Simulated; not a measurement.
# GaSb (model cell, started as rocksalt type): phonon inputs changed, part 2 of 2

Which inputs matter for the phonons of GaSb (model cell, started as rocksalt type), and which break the run?

DFT LDA, scalar-relativistic, plane waves, PAW; PAW set soft_1.

So far, highest frequency on the path or at a solved wavevector (cm⁻¹): step 3 (the dispersion) 152; step 4 (q mesh 2×2×2, other threshold) 148.

The structure was built from a prototype and need not be the compound's stable phase.

## 5. Test: Fermi-Dirac smearing 0.25 eV

The change under test: Fermi-Dirac smearing 0.25 eV. Smearing changes how the states near the Fermi level or the gap screen a displacement. Against the base run the input also has a 2×2×2 q mesh.

input.yaml reads:

```yaml
crystal:
  lattice:
    - [0.0, 2.8229382113, 2.8229382113]
    - [2.8229382113, 0.0, 2.8229382113]
    - [2.8229382113, 2.8229382113, 0.0]
  atoms:
    - { symbol: Ga, position: [0.0, 0.0, 0.0] }
    - { symbol: Sb, position: [0.5, 0.5, 0.5] }
kpoints:
  mp_grid: { grid: [12, 12, 12] }
hamiltonian:
  xc: lda
  pseudopotentials: { kind: paw, paw: { folder: soft_1 }, xc_functional: pbe }
scf:
  occupations: { method: fermi_dirac, width: 0.25 }
output:
  eigenvalues: true
phonons:
  method: dfpt
  qmesh: [2, 2, 2]
  temperatures: { t_max: 1000, t_step: 50 }
  qpath:
    path:
      - [[0.0, 0.0, 0.0], [0.5, 0.0, 0.5], [0.625, 0.25, 0.625]]
      - [[0.375, 0.375, 0.75], [0.0, 0.0, 0.0], [0.5, 0.5, 0.5], [0.5, 0.25, 0.75], [0.5, 0.0, 0.5]]
    npoints: 10
```

Launch:

```console
dft run input.yaml --threads 4 --pin off --max-ram 10240MiB --backend cpu --events-out ev --progress --plain --runs-dir out
```

Numbers of over 12 decimals in the logs are rounded to 6 here.

The log of the run:

```text
band count auto-derived: 19 (N_el = 28.0; filled up to band 14; 18 by the electrons, moments and atoms)
[...]
Crystal: 2 atoms, lattice volume = 44.992 Å³
Basis set: ecut = 420 eV, 893 PW (Γ), exchange–correlation on 54×54×54 points (8 copies of the dense FFT grid, shifted against one another)
Bands: 19, of which v1, the nominal top of the filled ones, is band 14 counted from 1 (13 counted from 0)
Symmetry: 48 space group operations
k-points: 72 of 1728
[...]
SCF iter   1: F=—  HF=-10042.974596 eV  |F-HF|=—  |Δ(HF+E_count)|=         —  Δρ=2.35e-2  dr2=1.91e-1  ethr=3.10e-3  ⟨swp⟩=5.3  Hψ=6720  notcnv=0
[...]
SCF iter  11: F=-10042.919080 eV  HF=-10042.919080 eV  |F-HF|=1.82e-12  |Δ(HF+E_count)|=  9.09e-12  Δρ=3.17e-8  dr2=3.28e-13  ethr=1.00e-12  ⟨swp⟩=6.0  Hψ=6016  notcnv=0
SCF 1 converged in 11 iterations: F = -10042.919080 eV  dr2 = 3.28e-13
[...]
SCF iter   4: F=-10042.919080 eV  HF=-10042.919080 eV  |F-HF|=5.46e-12  |Δ(HF+E_count)|=  1.09e-11  Δρ=1.45e-7  dr2=7.84e-12  ethr=1.00e-12  ⟨swp⟩=2.0  Hψ=2659  notcnv=0
SCF 2 converged in 4 iterations: F = -10042.919080 eV  dr2 = 7.84e-12
[...]
SCF converged after 11 iterations
Free energy (F): -10042.919080 eV
[...]
Internal energy: -10042.713085 eV  (E = F + TS)
E sigma→0 (E₀):  -10042.816083 eV
Entropy (-TS):   -0.205995 eV (-102.997 meV/atom)
Fermi energy:    10.628726 eV
[...]
--- Band table (eV; the first three rows and the last of 72) ---
  k-point 0: bands = [... 10 lower, -1.7377, 10.7904, 10.7904, 10.7904, 10.8729, 17.0515, 17.0515, 17.0515, ... 1 higher]
  k-point 1: bands = [... 10 lower, -1.6442, 9.3174, 10.7862, 10.7862, 12.0836, 16.5098, 16.5098, 16.6531, ... 1 higher]
  k-point 2: bands = [... 10 lower, -1.3654, 7.7177, 10.7890, 10.7890, 12.8565, 15.5105, 15.5105, 15.9674, ... 1 higher]
  k-point 71: bands = [... 10 lower, 1.9204, 4.5962, 6.2968, 6.2968, 12.9704, 14.0802, 17.5480, 17.5480, ... 1 higher]
[...]
ASR residual: 1.583e-4 → 0.000e0 eV/Å²; symmetrization residual: 1.189e-5 eV/Å²
  ASR residual per site (eV/Å²): 1.58e-4 7.25e-5
  Γ frequencies (cm⁻¹): 0.00 0.00 0.00 124.32 124.32 124.32
--- Phonons (arbitrary-q DFPT): 3 irreducible q on the 2×2×2 mesh ---
[...]
interpolated dispersion: 62 rows × 6 modes
[...]
```

Run time: 33 s. Hardware: 4 threads of Intel Xeon Platinum 8375C at 2.90GHz (Ice Lake), shared host; peak memory 1.5 GiB; 2.1 min of CPU time.

This step gave:

| Quantity | Value |
| --- | --- |
| sum-rule residual before enforcement | 1.58e-4 eV/Å² |
| highest frequency on the path or at a solved wavevector | 155.5 cm⁻¹ |
| mean frequency | 97.6 cm⁻¹ |
| Debye temperature (second moment) | 196 K |
| logarithmic mean frequency | 87.4 cm⁻¹ |
| highest optical mode at the zone centre (no LO-TO term) | 124.3 cm⁻¹ |
| lowest optical zone-centre mode | 124.3 cm⁻¹ |
| lowest mode on the q mesh (acoustic modes at Γ apart) | 16.74 cm⁻¹ |
| zero-point energy per atom | 18.15 meV |
| heat capacity at 300 K | 24.42 J/(mol atoms K) |
| vibrational entropy at 300 K | 46.89 J/(mol atoms K) |

Frequencies (cm⁻¹) solved at each irreducible wavevector; negative means imaginary. Frequencies by wavevector, by row:

```tsv
q in reciprocal lattice units	star	mode 1	mode 2	mode 3	mode 4	mode 5	mode 6
0 0 0	1	0	0	0	124.3	124.3	124.3
0 0 -0.5	4	76.3	76.3	112.7	117.4	117.4	140.9
0 -0.5 -0.5	3	16.7	16.7	52.6	139.8	139.8	155.5
```

Patterns of degenerate modes are one choice out of their space. The modes at Γ (shares of kinetic energy by element, %):

```tsv
mode	frequency (cm⁻¹)	symmetry	Ga %	Sb %
1	0.0	acoustic	36	64
2	0.0	acoustic	36	64
3	0.0	acoustic	36	64
4	124.3	T1u	64	36
5	124.3	T1u	64	36
6	124.3	T1u	64	36
```

With Fermi-Dirac smearing 0.25 eV the modes at Γ move by up to 2.8 cm⁻¹.

## 6. Test: first element's mass doubled

The change under test: first element's mass doubled. Force constants stay, and frequencies scale with the masses. Against the base run the input also has a 2×2×2 q mesh.

Changes to input.yaml since step 5:

```diff
@@ -14,3 +14,3 @@
 scf:
-  occupations: { method: fermi_dirac, width: 0.25 }
+  occupations: { method: methfessel_paxton, width: 0.2 }
 output:
@@ -26 +26,2 @@
     npoints: 10
+  masses: [{ species: Ga, mass: 139.446 }]
```

The log of the run:

```text
[...]
Crystal: 2 atoms, lattice volume = 44.992 Å³
Basis set: ecut = 420 eV, 893 PW (Γ), exchange–correlation on 54×54×54 points (8 copies of the dense FFT grid, shifted against one another)
Bands: 18, of which v1, the nominal top of the filled ones, is band 14 counted from 1 (13 counted from 0)
Symmetry: 48 space group operations
k-points: 72 of 1728
[...]
SCF iter   1: F=—  HF=-10042.864805 eV  |F-HF|=—  |Δ(HF+E_count)|=         —  Δρ=2.36e-2  dr2=1.89e-1  ethr=3.10e-3  ⟨swp⟩=5.2  Hψ=6318  notcnv=0
[...]
SCF iter  11: F=-10042.810240 eV  HF=-10042.810240 eV  |F-HF|=1.82e-12  |Δ(HF+E_count)|=  9.09e-12  S|Δr|=    0.00e0  Δρ=3.63e-8  dr2=4.04e-13  ethr=1.00e-12  ⟨swp⟩=6.0  Hψ=5867  notcnv=0
SCF 1 converged in 11 iterations: F = -10042.810240 eV  dr2 = 4.04e-13
[...]
SCF iter   4: F=-10042.810240 eV  HF=-10042.810240 eV  |F-HF|=7.28e-12  |Δ(HF+E_count)|=  1.82e-12  S|Δr|=    0.00e0  Δρ=1.59e-7  dr2=9.72e-12  ethr=1.00e-12  ⟨swp⟩=2.0  Hψ=2582  notcnv=0
SCF 2 converged in 4 iterations: F = -10042.810240 eV  dr2 = 9.72e-12
[...]
SCF converged after 11 iterations
[...]
Free energy (F): -10042.810240 eV
[...]
Internal energy: -10042.809418 eV  (E = F + TS)
E sigma→0 (E₀):  -10042.810035 eV
Entropy (-TS):   -0.000822 eV (-0.411 meV/atom)
Fermi energy:    10.667603 eV
[...]
--- Band table (eV; the first three rows and the last of 72) ---
  k-point 0: bands = [... 10 lower, -1.7380, 10.7897, 10.7897, 10.7897, 10.8681, 17.0486, 17.0486, 17.0486]
  k-point 1: bands = [... 10 lower, -1.6446, 9.3150, 10.7856, 10.7856, 12.0806, 16.5070, 16.5070, 16.6517]
  k-point 2: bands = [... 10 lower, -1.3657, 7.7154, 10.7885, 10.7885, 12.8535, 15.5076, 15.5076, 15.9656]
  k-point 71: bands = [... 10 lower, 1.9221, 4.5904, 6.2963, 6.2963, 12.9697, 14.0757, 17.5482, 17.5482]
[...]
ASR residual: 6.914e-5 → 0.000e0 eV/Å²; symmetrization residual: 3.175e-5 eV/Å²
  ASR residual per site (eV/Å²): 6.91e-5 5.00e-5
  Γ frequencies (cm⁻¹): 0.00 0.00 0.00 100.33 100.33 100.33
--- Phonons (arbitrary-q DFPT): 3 irreducible q on the 2×2×2 mesh ---
[...]
interpolated dispersion: 62 rows × 6 modes
[...]
```

Run time: 32 s. Hardware: 4 threads; peak memory 1.5 GiB.

This step gave:

```yaml
sum_rule_residual_before_enforcement: 6.91e-5 eV/Å²
highest_frequency_on_the_path_or_at_a_solved_wavevector: 129.6 cm⁻¹
mean_frequency: 80.3 cm⁻¹
debye_temperature_second_moment: 160 K
logarithmic_mean_frequency: 72.2 cm⁻¹
highest_optical_mode_at_the_zone_centre_no_lo_to_term: 100.3 cm⁻¹
lowest_optical_zone_centre_mode: 100.3 cm⁻¹
lowest_mode_on_the_q_mesh_acoustic_modes_at_gamma_apart: 11.55 cm⁻¹
zero_point_energy_per_atom: 14.93 meV
heat_capacity_at_300_k: 24.59 J/(mol atoms K)
vibrational_entropy_at_300_k: 51.58 J/(mol atoms K)
```

Frequencies (cm⁻¹) solved at each irreducible wavevector; negative means imaginary. Frequencies by wavevector, by row:

```tsv
q in reciprocal lattice units	star	mode 1	mode 2	mode 3	mode 4	mode 5	mode 6
0 0 0	1	0	0	0	100.3	100.3	100.3
0 0 -0.5	4	77.4	77.4	80.4	80.4	98.2	109.7
0 -0.5 -0.5	3	11.6	11.6	42.1	119.2	119.2	129.6
```

With first element's mass doubled the modes at Γ move by up to 21.2 cm⁻¹.

## 7. Results

- highest optical mode at the zone centre (no LO-TO term), base: 121 cm⁻¹
- lowest optical zone-centre mode, base: 121 cm⁻¹
- highest optical mode at the zone centre (no LO-TO term), SCF threshold 1e-05 eV: 121 cm⁻¹
- lowest optical zone-centre mode, SCF threshold 1e-05 eV: 121 cm⁻¹
- highest optical mode at the zone centre (no LO-TO term), Fermi-Dirac smearing 0.25 eV: 124 cm⁻¹
- lowest optical zone-centre mode, Fermi-Dirac smearing 0.25 eV: 124 cm⁻¹
- highest optical mode at the zone centre (no LO-TO term), first element's mass doubled: 100 cm⁻¹
- lowest optical zone-centre mode, first element's mass doubled: 100 cm⁻¹

In words: Of the tests that ran, the largest move (21.2 cm⁻¹) comes with first element's mass doubled. With SCF threshold 1e-05 eV the modes at Γ move by less than 0.1 cm⁻¹. With Fermi-Dirac smearing 0.25 eV the modes at Γ move by up to 2.8 cm⁻¹. With first element's mass doubled the modes at Γ move by up to 21.2 cm⁻¹. With no gap, or one that is small against the smearing, the frequencies hang on the k mesh and the smearing, most of all near Kohn anomalies. Spin-orbit coupling is left out, which can matter for the heavy elements here. The PAW files were made for PBE and serve the other functionals too. The starting cell was built on a prototype and not taken from a measurement, so the phase need not exist. These are harmonic frequencies at zero temperature: anharmonic shifts, linewidths and thermal expansion are left out.

[Logs are printed without paths, hosts, clocks, repeated set-up lines and the standing remarks that a program may print on its own settings, such as how far it seeks lower states.]

[Hosts, paths, dates, database ids (printed as entryN), source tags and the programs' standing remarks are cut or masked in the printed files.]
